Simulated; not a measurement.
# Σ13 (510)[001] symmetric tilt boundary in BaF2 (156 atoms): cost and accuracy of settings

One fixed geometry of Σ13 (510)[001] symmetric tilt boundary in BaF2 (156 atoms) is solved on a ladder of settings. A setting counts as converged where the r.m.s. difference of forces stays under 1 % of the r.m.s. force.

Program: an electronic-structure code. Level of theory: Kohn-Sham DFT, PBE, PAW (set soft_2), plane waves. Results are calculated unless marked as measured.

This is a report of a sequence of runs, with most program output left out.

**1. Set-up**

The cell holds 156 atoms: 52 Ba and 104 F. Cell: a = 6.200 Å, b = 15.807 Å, c = 35.054 Å, α = 90.0°, β = 90.0°, γ = 90.0°. It derives from BaF2 (fluorite-type). Fluorite-type BaF2 (a = 6.2 Å); two grains mirrored in (510), tilt axis [001], misorientation 22.62 deg; 1 x 1 boundary periods, 1 lattice periods a grain, two boundaries a cell, upper grain shifted by [0.5, 0.925] of the boundary cell and opened by 1.72 Å, no atom removed; not relaxed, displaced by a Gaussian of 0.02 Å. Regions: lower grain, 78 atoms (26 Ba and 52 F); upper grain, 78 atoms (26 Ba and 52 F).

Limits known from the start: The host structure and its lattice constant were typed by rule, without a check against the phase diagram. Spin–orbit coupling is left out, which matters for the levels of the heavy elements.

**2. Plane-wave single point**

This run is the reference for what follows, at a cutoff of 420 eV.

File input.yaml:

```yaml
crystal:
  lattice:
    - [6.2, 0.0, 0.0]
    - [0.0, 15.80696, 0.0]
    - [0.0, 0.0, 35.05392]
  atoms:
    - { symbol: Ba, position: [0.01053, 0.92231, 0.27653] }
    - { symbol: F, position: [0.2522, 0.8462, 0.32945] }
    - { symbol: F, position: [0.74128, 0.69334, 0.43411] }
    - { symbol: Ba, position: [0.99938, 0.77044, 0.3821] }
    - { symbol: F, position: [0.24539, 0.69264, 0.43347] }
    - { symbol: F, position: [0.748, 0.53659, 0.08631] }
    - { symbol: Ba, position: [0.50378, 0.96222, 0.36448] }
    - { symbol: F, position: [0.75089, 0.8848, 0.41652] }
    - { symbol: F, position: [0.24684, 0.72954, 0.0701] }
    - { symbol: Ba, position: [0.00183, 0.84744, 0.1037] }
    - { symbol: F, position: [0.25344, 0.7708, 0.15636] }
    - { symbol: F, position: [0.75162, 0.61454, 0.25899] }
    - { symbol: Ba, position: [0.0001, 0.69419, 0.20882] }
    - { symbol: F, position: [0.2507, 0.61409, 0.26033] }
    - { symbol: F, position: [0.75014, 0.46062, 0.36411] }
    - { symbol: Ba, position: [0.00344, 0.53809, 0.31266] }
    - { symbol: F, position: [0.25103, 0.4612, 0.36472] }
    - { symbol: F, position: [0.75595, 0.30643, 0.01906] }
    - { symbol: Ba, position: [0.00653, 0.38475, 0.41628] }
    - { symbol: F, position: [0.2513, 0.30685, 0.01767] }
    - { symbol: F, position: [0.74798, 0.15526, 0.12123] }
    - { symbol: Ba, position: [0.50565, 0.88546, 0.19005] }
    - { symbol: F, position: [0.74877, 0.8063, 0.24335] }
    - { symbol: F, position: [0.24639, 0.6558, 0.34764] }
    - { symbol: Ba, position: [0.50361, 0.73024, 0.29511] }
    - { symbol: F, position: [0.75307, 0.65292, 0.34683] }
    - { symbol: F, position: [0.2474, 0.49931, 0.999] }
    - { symbol: Ba, position: [0.50448, 0.57755, 0.39874] }
    - { symbol: F, position: [0.74763, 0.4998, 3.0e-05] }
    - { symbol: F, position: [0.25072, 0.34782, 0.10306] }
    - { symbol: Ba, position: [0.00866, 0.6132, 0.03458] }
    - { symbol: F, position: [0.25284, 0.53856, 0.08704] }
    [... 118 atom lines left out ...]
    - { symbol: Ba, position: [0.49784, 0.92327, 0.50019] }
    - { symbol: F, position: [0.74804, 0.84904, 0.8994] }
    - { symbol: F, position: [0.24489, 0.69504, 0.79485] }
    - { symbol: Ba, position: [0.99402, 0.96326, 0.86501] }
    - { symbol: F, position: [0.24957, 0.8872, 0.81277] }
    - { symbol: F, position: [0.74748, 0.73393, 0.70771] }
kpoints:
  mp_grid: { grid: [2, 1, 1] }
hamiltonian:
  xc: pbe
scf:
  occupations: { method: gaussian, width: 0.025 }
output:
  forces: true
  stress: true
  populations: true
  dos:
    method: { smearing: { sigma: 0.08 } }
    de: 0.1
    projected:
      site_lists:
        Ba: [Ba]
        F: [F]
        lower_grain: [0, 1, 2, 3, 4, 5, 6, 7, 8, 9, 10, 11, 12, 13, 14, 15, 16, 17, 18, 19, 20, 21, 22, 23, 24, 25, 26, 27, 28, 29, 30, 31, 32, 33, 34, 35, 36, 37, 38, 39, 40, 41, 42, 43, 44, 45, 46, 47, 48, 49, 50, 51, 52, 53, 54, 55, 56, 57, 58, 59, 60, 61, 62, 63, 64, 65, 66, 67, 68, 69, 70, 71, 72, 73, 74, 75, 76, 77]
        upper_grain: [78, 79, 80, 81, 82, 83, 84, 85, 86, 87, 88, 89, 90, 91, 92, 93, 94, 95, 96, 97, 98, 99, 100, 101, 102, 103, 104, 105, 106, 107, 108, 109, 110, 111, 112, 113, 114, 115, 116, 117, 118, 119, 120, 121, 122, 123, 124, 125, 126, 127, 128, 129, 130, 131, 132, 133, 134, 135, 136, 137, 138, 139, 140, 141, 142, 143, 144, 145, 146, 147, 148, 149, 150, 151, 152, 153, 154, 155]
  eigenvalues: true
  write_density: true
  write_potential: true
  volumetric_format: npy
  elf: true
```

Launch:

```sh
$ dft run input.yaml --threads 4 --pin off --max-ram 15872MiB --backend cpu --events-out ev --progress --plain --runs-dir out
```

It took 8.2 min on 4 threads of Intel Xeon Platinum 8488C (Sapphire Rapids), shared host; peak memory 12 GiB.

The program notes that it cut back its work space to fit the memory limit.

Numbers from this run:

- free energy: -393726.5842 eV
- free energy per atom: -2523.8884 eV/atom
- SCF cycles: 42
- pressure: -0.1776 GPa
- r.m.s. force component: 0.6933 eV/Å
- longest force: 3.422 eV/Å
- Fermi energy: 4.9 eV
- levels partly filled by over 2 per cent: 4
- spilling of the projection: 0.00997

The r.m.s. force component of 0.69 eV/Å and the pressure of -0.18 GPa set the scale for the differences below.

**3. Dispersion D3(BJ)**

Semilocal functionals miss long-range dispersion, so a term for it is added. Such a term doesn't depend on the density, so the levels stay.

This step: Kohn-Sham DFT, PBE+D3(BJ), PAW (set soft_2), plane waves.

input.yaml, as its differences from that of step 2:

```diff
@@ -11,2 +11,3 @@
   xc: pbe
+  dispersion: d3bj
 scf:
@@ -18,3 +19,3 @@
   dos:
-    method: { smearing: { sigma: 0.08 } }
+    method: { smearing: { sigma: 0.15 } }
     de: 0.1
@@ -27,5 +28 @@
   eigenvalues: true
-  write_density: true
-  write_potential: true
-  volumetric_format: npy
-  elf: true
```

It took 7.9 min on 4 threads; peak memory 12 GiB; 31 min of CPU time.

Forces differ from the reference by 4.9 meV/Å r.m.s., 0.71 % of their size; the pressure by -0.90 GPa.

**4. Cutoff 350 eV**

A lower cutoff means fewer plane waves; the question is what that does to the forces. It goes from 420 to 350 eV.

This step: Kohn-Sham DFT, PBE, PAW (set soft_2), plane waves.

input.yaml, as its differences from that of step 3:

```diff
@@ -11,3 +11,2 @@
   xc: pbe
-  dispersion: d3bj
 scf:
@@ -19,3 +18,3 @@
   dos:
-    method: { smearing: { sigma: 0.15 } }
+    method: { smearing: { sigma: 0.08 } }
     de: 0.1
@@ -28 +27,3 @@
   eigenvalues: true
+basis:
+  ecutwfc: "350 eV"
```

Wall time 5 min (4 threads); peak memory 11 GiB; 20 min of CPU time.

The program notes that the cutoff lies under the one recommended for these potentials.

Forces differ from the reference by 1.7 meV/Å r.m.s., 0.24 % of their size, well within a tolerance of 1 %; the energy by +75 meV/atom and the pressure by -0.024 GPa.

**5. Γ point alone**

Γ alone is the cheapest sampling; it is sound only if the cell is large enough.

input.yaml, as its differences from that of step 4:

```diff
@@ -8,3 +8,3 @@
 kpoints:
-  mp_grid: { grid: [2, 1, 1] }
+  mp_grid: { grid: [1, 1, 1] }
 hamiltonian:
@@ -18,3 +18,3 @@
   dos:
-    method: { smearing: { sigma: 0.08 } }
+    method: { smearing: { sigma: 0.15 } }
     de: 0.1
@@ -27,3 +27 @@
   eigenvalues: true
-basis:
-  ecutwfc: "350 eV"
```

The job ended after 7.5 min (4 threads; peak memory 7.1 GiB).

Residual by cycle:

cycle, log10 residual and a bar from the least value:
```
        1        1.6 ##############################
        8        1.2 #############################
       14        1.5 ##############################
       21        0.9 ############################
       28        1.5 ##############################
       34        1.4 #############################
       41        0.1 ########################
       47       -2.2 ###############
       54       -3.1 ############
       61       -3.6 ##########
       67       -1.4 ###################
       74       -6.2
```

The run was cut off at its time limit.

After 74 cycles the residual stands at 6.4e-7.

**6. Cutoff 300 eV**

A lower cutoff means fewer plane waves; the question is what that does to the forces. It goes from 420 to 300 eV.

input.yaml, as its differences from that of step 5:

```diff
@@ -8,3 +8,3 @@
 kpoints:
-  mp_grid: { grid: [1, 1, 1] }
+  mp_grid: { grid: [2, 1, 1] }
 hamiltonian:
@@ -18,3 +18,3 @@
   dos:
-    method: { smearing: { sigma: 0.15 } }
+    method: { smearing: { sigma: 0.08 } }
     de: 0.1
@@ -27 +27,3 @@
   eigenvalues: true
+basis:
+  ecutwfc: "300 eV"
```

Wall time 4.6 min (4 threads); peak memory 8.5 GiB; 18 min of CPU time.

Forces differ from the reference by 12 meV/Å r.m.s., 1.8 % of their size, over a tolerance of 1 %; the energy by +434 meV/atom and the pressure by -0.30 GPa. The setting is coarser than the default on purpose.

**7. Functional LDA**

LDA has no gradient correction and tends to overbind.

This step: Kohn-Sham DFT, LDA, PAW (set soft_2), plane waves.

input.yaml, as its differences from that of step 6:

```diff
@@ -10,3 +10,3 @@
 hamiltonian:
-  xc: pbe
+  xc: lda
 scf:
@@ -27,3 +27 @@
   eigenvalues: true
-basis:
-  ecutwfc: "300 eV"
```

The job ended after 5.6 min (4 threads; peak memory 12 GiB; 22 min of CPU time).

Forces differ from the reference by 91 meV/Å r.m.s., 13 % of their size; the pressure by -4.9 GPa.

**8. Support functions medium**

The cell is solved in localised support functions. The level medium gives here a grid of 36×90×216 points and a radius of 4.08 Å. Besides, the program derives a nominal cutoff of 631 eV for this run, against the reference's 420.

This step: Kohn-Sham DFT, PBE, PAW (set soft_2), localised support functions (medium).

input.yaml, the sections that differ from step 7:

```yaml
hamiltonian:
  xc: pbe
scf:
  occupations: { method: gaussian, width: 0.025 }
  eigensolver: { kind: { support_functions: { accuracy: medium } } }
  mixing: { beta: 0.2 }
  max_iter: 150
output:
  forces: true
  stress: true
# crystal, kpoints: as in step 7
```

Elapsed: 15 min, on 4 threads; peak memory 6.9 GiB.

The program notes that the band table was not solved further than the SCF left it, the correction for the support functions is uncertain and it switched symmetry off.

Keys that differ from the reference: support_functions.accuracy = "medium", scf.max_iter = 150 and scf.mixing.beta = 0.2.

Forces differ from the reference by 0.31 meV/Å r.m.s., 0.044 % of their size, well within a tolerance of 1 %; the energy by -5.0 meV/atom. It took 15 min and 61 cycles; the reference's time can't be set against it, since the two runs asked for unlike analyses.

**9. Support functions low**

The level low is asked for. Here it resolves to the same grid and radius as in the run with support functions medium, so the basis is not new.

This step: Kohn-Sham DFT, PBE, PAW (set soft_2), localised support functions (low).

input.yaml, the sections that differ from step 8:

```yaml
scf:
  occupations: { method: gaussian, width: 0.025 }
  eigensolver: { kind: { support_functions: { accuracy: low } } }
  mixing: { beta: 0.2 }
  max_iter: 150
# crystal, kpoints, hamiltonian, output: as in step 8
```

Run time: 13 min. Hardware: 4 threads; peak memory 6.5 GiB.

Keys that differ from the reference: support_functions.accuracy = "low", scf.max_iter = 150 and scf.mixing.beta = 0.2.

Forces differ from the reference by 0.57 meV/Å r.m.s., 0.082 % of their size, well within a tolerance of 1 %; the energy by -5.0 meV/atom. It took 13 min and 53 cycles; the reference's time can't be set against it, since the two runs asked for unlike analyses.

Runs without a result: Γ point alone (cut at the time limit).

**10. Cost against change**

Differences are against the plane-wave reference (Kohn-Sham DFT, PBE, PAW (set soft_2), plane waves), whose r.m.s. force component is 0.693 eV/Å. Energies are set beside the reference only for runs with its functional, potentials and electron count. The program adds a Pulay correction for the finite basis to its stress, so pressure follows the cutoff otherwise than in a code without one. Times are for 4 threads of Intel Xeon Platinum 8488C (Sapphire Rapids), shared host. The reference's time includes the DOS, ELF and grids, which some other runs skip.

```
                     run  Δ force, r.m.s. (meV/Å)  share of r.m.s. force (%)  Δ energy (meV/atom)  Δ pressure (GPa)  cycles     time  host memory (GiB)
               reference                        -                          -                    -                 -      42  8.2 min                 12
       dispersion D3(BJ)                     4.92                      0.709                    -            -0.895      42  7.9 min                 12
           cutoff 350 eV                     1.69                      0.244                 75.3           -0.0235      47    5 min                 11
           cutoff 300 eV                     12.4                       1.78                  434            -0.304      46  4.6 min                8.5
          functional LDA                     90.8                       13.1                    -             -4.92      36  5.6 min                 12
support functions medium                    0.309                     0.0445                -4.98             0.001      61   15 min                6.9
   support functions low                    0.571                     0.0823                -4.98            7.0e-4      53   13 min                6.5
```

(Continued in part 2 of 2.)

[Logs are printed without paths, hosts, clocks, repeated set-up lines and the standing remarks that a program may print on its own settings, such as how far it seeks lower states.]

[Hosts, paths, dates, database ids (printed as entryN), source tags and the programs' standing remarks are cut or masked in the printed files.]
